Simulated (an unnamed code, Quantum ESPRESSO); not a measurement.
# Band offsets of the CuI/InP(110) superlattice, 5 + 5 layers, a = 5.9 Å, part 3 of 8

Wanted: the band alignment of the CuI/InP(110) superlattice, 5 + 5 layers, a = 5.9 Å.

Quantum ESPRESSO 7.5; plane-wave DFT, LDA, GBRV ultrasoft pseudopotentials; cross-check by the unnamed code with PAW datasets.

So far. Step 3 (Self-consistent run of bulk CuI): The run needed 19 iterations to bring the estimated error under 1e-07 Ry.

### Step 4. Bands along a path of bulk CuI

The density is frozen and the levels are solved along a path.

a.bands.in reads:

```
&control
  prefix = 'a.bands'
  outdir = './out'
  pseudo_dir = './pseudo'
  calculation = 'bands'
/
&system
  ibrav = 0
  nat = 4
  ntyp = 2
  ecutwfc = 40
  ecutrho = 200
  occupations = 'smearing'
  smearing = 'fd'
  degauss = 0.002
  nbnd = 34
/
&electrons
  conv_thr = 1e-07
  mixing_beta = 0.5
  electron_maxstep = 120
/
ATOMIC_SPECIES
  Cu  63.5460  cu_lda_v1.2.uspp.F.UPF
  I   126.9045  i_lda_v1.uspp.F.UPF
CELL_PARAMETERS angstrom
  5.90000000000000 0.00000000000000 0.00000000000000
  0.00000000000000 4.17193000900063 0.00000000000000
  0.00000000000000 0.00000000000000 4.17193000900063
ATOMIC_POSITIONS crystal
  Cu  0.000000000000 0.000000000000 0.000000000000
  I   0.250000000000 0.500000000000 0.000000000000
  Cu  0.500000000000 0.500000000000 0.500000000000
  I   0.750000000000 0.000000000000 0.500000000000
K_POINTS crystal_b
6
  0.0000000000 0.0000000000 0.0000000000 20
  1.0000000000 0.0000000000 0.0000000000 1
  0.0000000000 0.0000000000 0.0000000000 20
  0.5000000000 0.0000000000 0.5000000000 1
  0.0000000000 0.0000000000 0.0000000000 20
  0.0000000000 0.5000000000 0.5000000000 1
```

Started as:

```sh
$ cp -r out/a.save out/a.bands.save
$ cp out/a.xml out/a.bands.xml
$ OMP_NUM_THREADS=1 mpirun -n 4 pw.x -nk 4 -in a.bands.in > a.bands.out
```

Log:

```text
[banner, memory and clock lines left out]
Program PWSCF v.7.5 starts

          URL

     Atomic positions and unit cell read from directory:
     ./out/a.bands.save/

     Found identity + (  0.5000 -0.5000 -0.5000) symmetry
     This is a supercell, fractional translations are disabled
     Message from routine setup:
     using ibrav=0 with symmetry is DISCOURAGED, use correct ibrav instead

     G-vector sticks info

     bravais-lattice index     =            0
     lattice parameter (alat)  =      11.1494  a.u.
     unit-cell volume          =     692.9831 (a.u.)^3
     number of atoms/cell      =            4
     number of atomic types    =            2
     number of electrons       =        52.00
     number of Kohn-Sham states=           34
     kinetic-energy cutoff     =      40.0000  Ry
     charge density cutoff     =     200.0000  Ry
     Exchange-correlation= SLA  PZ   NOGX NOGC
                           (   1   1   0   0   0   0   0)

     celldm(1)=  11.149384  celldm(2)=   0.000000  celldm(3)=   0.000000
     celldm(4)=   0.000000  celldm(5)=   0.000000  celldm(6)=   0.000000

     crystal axes: (cart. coord. in units of alat)
               a(1) = (   1.000000   0.000000   0.000000 )
               a(2) = (   0.000000   0.707107   0.000000 )
               a(3) = (   0.000000   0.000000   0.707107 )

     reciprocal axes: (cart. coord. in units 2 pi/alat)
               b(1) = (  1.000000  0.000000  0.000000 )
               b(2) = (  0.000000  1.414214  0.000000 )
               b(3) = (  0.000000  0.000000  1.414214 )

     PseudoPot. # 1 for Cu read from file:
     ./pseudo/cu_lda_v1.2.uspp.F.UPF
     Pseudo is Ultrasoft + core correction, Zval = 19.0
     Generated by new atomic code, or converted to UPF format
     Using radial grid of  867 points,  6 beta functions with:
                l(1) =   0
                l(2) =   0
                l(3) =   1
                l(4) =   1
                l(5) =   2
                l(6) =   2
     Q(r) pseudized with  8 coefficients,  rinner =    1.150   1.150   1.150
                                                       1.150   1.150

     PseudoPot. # 2 for I  read from file:
     ./pseudo/i_lda_v1.uspp.F.UPF
     Pseudo is Ultrasoft + core correction, Zval =  7.0
     Generated by new atomic code, or converted to UPF format
     Using radial grid of  893 points,  6 beta functions with:
                l(1) =   0
                l(2) =   0
                l(3) =   1
                l(4) =   1
                l(5) =   2
                l(6) =   2
     Q(r) pseudized with  8 coefficients,  rinner =    1.500   1.500   1.500
                                                       1.500   1.500

     atomic species   valence    mass     pseudopotential
     Cu               19.00    63.54600     Cu( 1.00)
     I                 7.00   126.90450     I ( 1.00)

      8 Sym. Ops. (no inversion) found

   Cartesian axes

     site n.     atom                  positions (alat units)
         1        Cu     tau(   1) = (   0.0000000   0.0000000   0.0000000  )
         2        I      tau(   2) = (   0.2500000   0.3535534   0.0000000  )
         3        Cu     tau(   3) = (   0.5000000   0.3535534   0.3535534  )
         4        I      tau(   4) = (   0.7500000   0.0000000   0.3535534  )

     number of k points=    63  Fermi-Dirac smearing, width (Ry)=  0.0020
                       cart. coord. in units 2pi/alat
        k(    1) = (   0.0000000   0.0000000   0.0000000), wk =   0.0317460
        k(    2) = (   0.0500000   0.0000000   0.0000000), wk =   0.0317460
        k(    3) = (   0.1000000   0.0000000   0.0000000), wk =   0.0317460
        k(    4) = (   0.1500000   0.0000000   0.0000000), wk =   0.0317460
        k(    5) = (   0.2000000   0.0000000   0.0000000), wk =   0.0317460
        k(    6) = (   0.2500000   0.0000000   0.0000000), wk =   0.0317460
        k(    7) = (   0.3000000   0.0000000   0.0000000), wk =   0.0317460
        k(    8) = (   0.3500000   0.0000000   0.0000000), wk =   0.0317460
        k(    9) = (   0.4000000   0.0000000   0.0000000), wk =   0.0317460
        k(   10) = (   0.4500000   0.0000000   0.0000000), wk =   0.0317460
        k(   11) = (   0.5000000   0.0000000   0.0000000), wk =   0.0317460
        k(   12) = (   0.5500000   0.0000000   0.0000000), wk =   0.0317460
        k(   13) = (   0.6000000   0.0000000   0.0000000), wk =   0.0317460
        k(   14) = (   0.6500000   0.0000000   0.0000000), wk =   0.0317460
        k(   15) = (   0.7000000   0.0000000   0.0000000), wk =   0.0317460
        k(   16) = (   0.7500000   0.0000000   0.0000000), wk =   0.0317460
        k(   17) = (   0.8000000   0.0000000   0.0000000), wk =   0.0317460
        k(   18) = (   0.8500000   0.0000000   0.0000000), wk =   0.0317460
        k(   19) = (   0.9000000   0.0000000   0.0000000), wk =   0.0317460
        k(   20) = (   0.9500000   0.0000000   0.0000000), wk =   0.0317460
        k(   21) = (   1.0000000   0.0000000   0.0000000), wk =   0.0317460
        k(   22) = (   0.0000000   0.0000000   0.0000000), wk =   0.0317460
        k(   23) = (   0.0250000   0.0000000   0.0353553), wk =   0.0317460
        k(   24) = (   0.0500000   0.0000000   0.0707107), wk =   0.0317460
        k(   25) = (   0.0750000   0.0000000   0.1060660), wk =   0.0317460
        k(   26) = (   0.1000000   0.0000000   0.1414214), wk =   0.0317460
        k(   27) = (   0.1250000   0.0000000   0.1767767), wk =   0.0317460
        k(   28) = (   0.1500000   0.0000000   0.2121320), wk =   0.0317460
        k(   29) = (   0.1750000   0.0000000   0.2474874), wk =   0.0317460
        k(   30) = (   0.2000000   0.0000000   0.2828427), wk =   0.0317460
        k(   31) = (   0.2250000   0.0000000   0.3181981), wk =   0.0317460
        k(   32) = (   0.2500000   0.0000000   0.3535534), wk =   0.0317460
        k(   33) = (   0.2750000   0.0000000   0.3889087), wk =   0.0317460
        k(   34) = (   0.3000000   0.0000000   0.4242641), wk =   0.0317460
        k(   35) = (   0.3250000   0.0000000   0.4596194), wk =   0.0317460
        k(   36) = (   0.3500000   0.0000000   0.4949747), wk =   0.0317460
        k(   37) = (   0.3750000   0.0000000   0.5303301), wk =   0.0317460
        k(   38) = (   0.4000000   0.0000000   0.5656854), wk =   0.0317460
        k(   39) = (   0.4250000   0.0000000   0.6010408), wk =   0.0317460
        k(   40) = (   0.4500000   0.0000000   0.6363961), wk =   0.0317460
        k(   41) = (   0.4750000   0.0000000   0.6717514), wk =   0.0317460
        k(   42) = (   0.5000000   0.0000000   0.7071068), wk =   0.0317460
        k(   43) = (   0.0000000   0.0000000   0.0000000), wk =   0.0317460
[...]
14.6015  14.6015

          k = 0.0000 0.0000 0.0000 (  2935 PWs)   bands (ev):

  -103.7483-103.7482 -61.6230 -61.6228 -61.6228 -61.6226 -61.6226 -61.6226
    -7.2672  -6.3556   1.1575   3.1720   3.1720   3.2065   3.2065   3.2065
     4.9283   4.9779   4.9780   5.0500   5.0765   5.4040   5.4040   7.2539
     7.2539   7.2539   8.4042   9.6928  10.0268  12.0179  12.0179  12.0179
    15.3484  16.8466

          k = 0.0000 0.0354 0.0354 (  2953 PWs)   bands (ev):

  -103.7483-103.7482 -61.6230 -61.6228 -61.6228 -61.6226 -61.6226 -61.6226
    -7.2624  -6.3555   1.1654   3.1539   3.1694   3.1919   3.2061   3.2061
     4.9276   4.9763   4.9786   5.0429   5.0747   5.4000   5.4169   7.1985
     7.2362   7.2362   8.4807   9.7250  10.0571  11.9778  12.0461  12.0461
    15.4061  16.7293

          k = 0.0000 0.0707 0.0707 (  2945 PWs)   bands (ev):

  -103.7483-103.7482 -61.6230 -61.6228 -61.6228 -61.6227 -61.6226 -61.6226
    -7.2480  -6.3551   1.1889   3.1010   3.1487   3.1620   3.2049   3.2050
     4.9255   4.9715   4.9804   5.0230   5.0727   5.3887   5.4501   7.0650
     7.1845   7.1845   8.6761   9.8204  10.1469  11.8660  12.1293  12.1293
    15.5649  16.4538

          k = 0.0000 0.1061 0.1061 (  2941 PWs)   bands (ev):

  -103.7483-103.7482 -61.6230 -61.6228 -61.6228 -61.6227 -61.6227 -61.6226
    -7.2244  -6.3546   1.2278   3.0178   3.0786   3.1504   3.2031   3.2031
     4.9222   4.9637   4.9833   4.9975   5.0720   5.3719   5.4932   6.9017
     7.1029   7.1029   8.9381   9.9756  10.2934  11.7020  12.2634  12.2634
    15.7408  16.0950

          k = 0.0000 0.1414 0.1414 (  2953 PWs)   bands (ev):

  -103.7483-103.7482 -61.6230 -61.6228 -61.6228 -61.6227 -61.6227 -61.6226
    -7.1917  -6.3539   1.2812   2.9103   2.9840   3.1358   3.2006   3.2007
     4.9178   4.9531   4.9727   4.9873   5.0720   5.3520   5.5378   6.7349
     6.9969   6.9969   9.2337  10.1855  10.4919  11.5068  12.4428  12.4428
    15.5413  15.6867

          k = 0.0000 0.1768 0.1768 (  2949 PWs)   bands (ev):

  -103.7483-103.7482 -61.6230 -61.6228 -61.6228 -61.6227 -61.6227 -61.6226
    -7.1506  -6.3531   1.3479   2.7859   2.8684   3.1197   3.1977   3.1977
     4.9128   4.9400   4.9515   4.9923   5.0722   5.3316   5.5790   6.5752
     6.8728   6.8728   9.5423  10.4436  10.7360  11.2971  12.6613  12.6613
    15.1559  15.2506

          k = 0.0000 0.2121 0.2121 (  2947 PWs)   bands (ev):

  -103.7483-103.7482 -61.6230 -61.6228 -61.6228 -61.6227 -61.6227 -61.6227
    -7.1018  -6.3523   1.4260   2.6524   2.7358   3.1035   3.1944   3.1945
     4.9077   4.9251   4.9347   4.9982   5.0725   5.3127   5.6139   6.4257
     6.7365   6.7365   9.8468  10.7419  11.0169  11.0847  12.9129  12.9129
    14.7988  14.8049

          k = 0.0000 0.2475 0.2475 (  2951 PWs)   bands (ev):

  -103.7483-103.7482 -61.6230 -61.6228 -61.6228 -61.6227 -61.6227 -61.6227
    -7.0461  -6.3516   1.5118   2.5184   2.5903   3.0890   3.1910   3.1910
     4.9030   4.9089   4.9223   5.0048   5.0729   5.2969   5.6415   6.2864
     6.5934   6.5934  10.1290  10.8778  11.0688  11.3221  13.1923  13.1923
    14.2934  14.3678

          k = 0.0000 0.2828 0.2828 (  2959 PWs)   bands (ev):

  -103.7483-103.7482 -61.6230 -61.6228 -61.6228 -61.6228 -61.6227 -61.6227
    -6.9845  -6.3510   1.5981   2.3949   2.4364   3.0775   3.1874   3.1874
     4.8921   4.8992   4.9138   5.0119   5.0731   5.2851   5.6612   6.1557
     6.4479   6.4479  10.3675  10.6821  11.4038  11.6292  13.4951  13.4951
    13.8208  13.9647

          k = 0.0000 0.3182 0.3182 (  2955 PWs)   bands (ev):

  -103.7483-103.7482 -61.6230 -61.6228 -61.6228 -61.6228 -61.6227 -61.6227
    -6.9181  -6.3507   1.6698   2.2781   2.2998   3.0701   3.1841   3.1841
     4.8754   4.8967   4.9089   5.0194   5.0733   5.2779   5.6730   6.0320
     6.3039   6.3039  10.4941  10.5483  11.6977  11.8898  13.4441  13.6460
    13.8174  13.8175

          k = 0.0000 0.3536 0.3536 (  2955 PWs)   bands (ev):

  -103.7483-103.7482 -61.6230 -61.6229 -61.6228 -61.6228 -61.6227 -61.6227
    -6.8485  -6.3505   1.6999   2.1193   2.2617   3.0675   3.1810   3.1811
     4.8599   4.8958   4.9072   5.0271   5.0734   5.2754   5.6770   5.9135
     6.1643   6.1644  10.3342  10.6393  11.8308  12.0030  13.2833  13.5133
    14.1565  14.1565

          k = 0.0000 0.3889 0.3889 (  2963 PWs)   bands (ev):

  -103.7483-103.7482 -61.6230 -61.6229 -61.6228 -61.6228 -61.6227 -61.6227
    -6.7771  -6.3507   1.6699   1.9637   2.2998   3.0701   3.1783   3.1784
     4.8463   4.8967   4.9089   5.0348   5.0733   5.2779   5.6730   5.7990
     6.0318   6.0319  10.1888  10.6573  11.6977  11.8898  13.4441  13.6460
    14.3857  14.5096

          k = 0.0000 0.4243 0.4243 (  2951 PWs)   bands (ev):

  -103.7483-103.7482 -61.6230 -61.6229 -61.6228 -61.6228 -61.6227 -61.6227
    -6.7056  -6.3510   1.5981   1.8144   2.3949   3.0775   3.1762   3.1762
     4.8357   4.8992   4.9138   5.0423   5.0731   5.2851   5.6612   5.6881
     5.9084   5.9085  10.0628  10.6148  11.4038  11.6292  13.8208  13.9647
    14.6277  14.8746

          k = 0.0000 0.4596 0.4596 (  2963 PWs)   bands (ev):

  -103.7483-103.7482 -61.6230 -61.6229 -61.6228 -61.6228 -61.6228 -61.6227
    -6.6359  -6.3516   1.5118   1.6744   2.5184   3.0890   3.1745   3.1745
     4.8290   4.9030   4.9223   5.0495   5.0729   5.2969   5.5807   5.6415
     5.7958   5.7958   9.9570  10.5338  11.0688  11.3220  14.2934  14.3678
    14.9372  15.2490

          k = 0.0000 0.4950 0.4950 (  2959 PWs)   bands (ev):

  -103.7483-103.7482 -61.6230 -61.6229 -61.6228 -61.6228 -61.6228 -61.6227
    -6.5699  -6.3523   1.4260   1.5466   2.6524   3.1035   3.1733   3.1733
     4.8274   4.9077   4.9347   5.0561   5.0725   5.3127   5.4775   5.6139
     5.6955   5.6955   9.8711  10.4344  10.7419  11.0169  14.8049  14.8116
    15.2869  15.6299

          k = 0.0000 0.5303 0.5303 (  2969 PWs)   bands (ev):

  -103.7483-103.7482 -61.6230 -61.6230 -61.6228 -61.6228 -61.6228 -61.6227
    -6.5097  -6.3531   1.3479   1.4334   2.7859   3.1197   3.1725   3.1725
     4.8316   4.9128   4.9515   5.0620   5.0722   5.3316   5.3795   5.5790
     5.6085   5.6085   9.8044  10.3309  10.4436  10.7360  15.2507  15.3520
    15.6522  16.0133

          k = 0.0000 0.5657 0.5657 (  2974 PWs)   bands (ev):

  -103.7483-103.7482 -61.6230 -61.6230 -61.6228 -61.6228 -61.6228 -61.6227
    -6.4571  -6.3539   1.2812   1.3372   2.9102   3.1358   3.1721   3.1721
     4.8426   4.9178   4.9727   5.0671   5.0720   5.2881   5.3520   5.5360
     5.5360   5.5378   9.7558  10.1855  10.2336  10.4919  15.6867  15.8972
    16.0101  16.3923

          k = 0.0000 0.6010 0.6010 (  2970 PWs)   bands (ev):

  -103.7483-103.7482 -61.6230 -61.6230 -61.6228 -61.6228 -61.6228 -61.6227
    -6.4140  -6.3546   1.2278   1.2600   3.0177   3.1504   3.1719   3.1719
     4.8606   4.9222   4.9975   5.0711   5.0720   5.2049   5.3719   5.4788
     5.4788   5.4932   9.7234   9.9756  10.1493  10.2934  16.0950  16.3367
    16.4261  16.7545

          k = 0.0000 0.6364 0.6364 (  2970 PWs)   bands (ev):

  -103.7483-103.7482 -61.6230 -61.6230 -61.6228 -61.6228 -61.6228 -61.6227
    -6.3820  -6.3551   1.1890   1.2035   3.1010   3.1620   3.1719   3.1719
     4.8853   4.9255   5.0230   5.0727   5.0741   5.1323   5.3887   5.4374
     5.4374   5.4501   9.7044   9.8204  10.0837  10.1469  16.4538  16.6045
    16.9034  17.0766

          k = 0.0000 0.6718 0.6718 (  2990 PWs)   bands (ev):

  -103.7483-103.7482 -61.6230 -61.6230 -61.6228 -61.6228 -61.6228 -61.6228
    -6.3623  -6.3555   1.1654   1.1691   3.1538   3.1694   3.1719   3.1720
     4.9129   4.9276   5.0429   5.0747   5.0753   5.0759   5.4000   5.4124
     5.4124   5.4169   9.6953   9.7250  10.0415  10.0571  16.7293  16.7833
    17.2642  17.3146

          k = 0.0000 0.7071 0.7071 (  2952 PWs)   bands (ev):

  -103.7483-103.7482 -61.6230 -61.6230 -61.6228 -61.6228 -61.6228 -61.6227
    -6.3556  -6.3556   1.1575   1.1575   3.1720   3.1720   3.1720   3.1720
     4.9283   4.9283   5.0499   5.0500   5.0765   5.0765   5.4040   5.4040
     5.4040   5.4040   9.6928   9.6928  10.0268  10.0268  16.8466  16.8466
    17.4060  17.4060

     XML data file, pseudopotentials, collected wavefunctions

```

This step gave:

| Quantity | Value |
| --- | --- |
| valence top, on the run's zero | 7.254 eV |
| conduction bottom, on the run's zero | 8.404 eV |
| gap by band count | 1.150 eV |

Band numbers count within the set of bands kept for display; the cell holds two formula units, so the X point along 001 folds onto the zone centre. Electronic bands along the path, in eV, zero at the Fermi level, which the smearing puts inside the gap; v1 is the highest filled band, c1 the lowest empty one:

```csv
point,v4,v3,v2,v1,c1,c2,c3,c4
L,-1.50,-1.50,-1.50,-1.50,1.45,1.45,4.71,4.71
halfway,-2.21,-2.04,-1.09,-1.09,1.63,2.43,4.06,4.74
Γ,-2.49,-0.64,-0.64,-0.64,0.51,1.80,2.14,4.13
halfway,-2.21,-1.98,-1.73,-1.73,2.44,2.75,3.94,4.11
X,-2.49,-2.49,-2.49,-2.49,1.80,1.80,2.14,2.14
```

### Step 5. Electrostatic potential of bulk CuI

plot_num = 11 writes the bare and Hartree potential, whose mean serves as the common reference.

a.pot.in reads:

```
&inputpp
  prefix = 'a'
  outdir = './out'
  filplot = 'a.pot.dat'
  plot_num = 11
/
```

Started as:

```sh
$ OMP_NUM_THREADS=1 mpirun -n 4 pp.x -in a.pot.in > a.pot.out
```

Log:

```text
[banner, memory and clock lines left out]
Program POST-PROC v.7.5 starts

          URL

     ./out/a.save/

     IMPORTANT: XC functional enforced from input :
     Exchange-correlation= PZ
                           (   1   1   0   0   0   0   0)
     Any further DFT definition will be discarded
     Please, verify this is what you really want

     Check: negative core charge=   -0.000003

     Calling punch_plot, plot_num =  11
     Writing data to file  a.pot.dat
     Message from routine chdens:
     namelist plot not found or invalid, exiting
```

Electrostatic potential energy of an electron; zero at the Fermi level, which the smearing puts inside the gap. The potential energy, planar mean by z:

```csv
z (Å),"potential energy, planar mean (eV)"
0.00,-13.0
0.23,-11.1
0.35,-9.02
0.58,-4.45
0.81,-1.18
0.93,-0.308
1.16,-0.308
1.39,-2.56
1.51,-4.45
1.74,-9.02
1.97,-12.5
2.09,-13.0
2.32,-11.1
2.55,-6.70
2.67,-4.45
2.90,-1.18
3.13,-0.00299
3.24,-0.308
3.48,-2.56
3.71,-6.70
3.82,-9.02
4.06,-12.5
```

### Step 6. Macroscopic average of bulk CuI

average.x takes the planar mean and smooths it over a window of one repeat.

a.avg.in reads:

```
1
a.pot.dat
1.0
40
3
7.8838051281
```

Started as:

```sh
$ OMP_NUM_THREADS=1 average.x < a.avg.in > a.avg.out
```

Log:

```text
[banner, memory and clock lines left out]
Program AVERAGE v.7.5 starts

          URL

     Reading header from file  a.pot.dat
     Reading data from file  a.pot.dat
     Output written to file avg.dat

[...]
```

This step gave:

```
average.x's running mean over the crystal, on the run's own zero                  : 1.869 eV
mean potential by an exact Fourier window over the crystal, on the run's own zero : 1.869 eV
```

Electrostatic potential energy of an electron; zero at the Fermi level, which the smearing puts inside the gap; window 4.1719 Å. The potential energy, running mean by z:

```csv
z (Å),"potential energy, running mean (eV)"
0.00,-5.85
0.10,-5.86
0.21,-5.89
0.31,-5.93
0.42,-5.98
0.52,-6.04
0.63,-6.08
0.73,-6.12
0.83,-6.15
0.94,-6.17
1.15,-6.17
1.25,-6.15
1.36,-6.12
1.46,-6.08
1.56,-6.04
1.67,-5.98
1.77,-5.93
1.88,-5.89
1.98,-5.86
2.09,-5.85
2.19,-5.86
2.29,-5.89
2.40,-5.93
2.50,-5.98
2.61,-6.04
2.71,-6.08
2.82,-6.12
2.92,-6.15
3.13,-6.18
3.23,-6.17
3.34,-6.15
3.44,-6.12
3.55,-6.08
3.65,-6.04
3.75,-5.98
3.86,-5.93
3.96,-5.89
4.07,-5.86
```

In a crystal the running mean should be flat; that of average.x keeps a ripple of 0.33 eV. The line-up therefore uses an exact Fourier window on the same potential.

(Part 3 of 8 ends here.)

[Logs are printed without paths, hosts, clocks, repeated set-up lines and the standing remarks that a program may print on its own settings, such as how far it seeks lower states.]

[Hosts, paths, dates, database ids (printed as entryN), source tags and the programs' standing remarks are cut or masked in the printed files.]

[Maps of the electrostatic potential energy from the unnamed code leave out the sawtooth potential of an applied field or a dipole correction, so their vacuum need not be flat; planar profiles and work functions include it.]
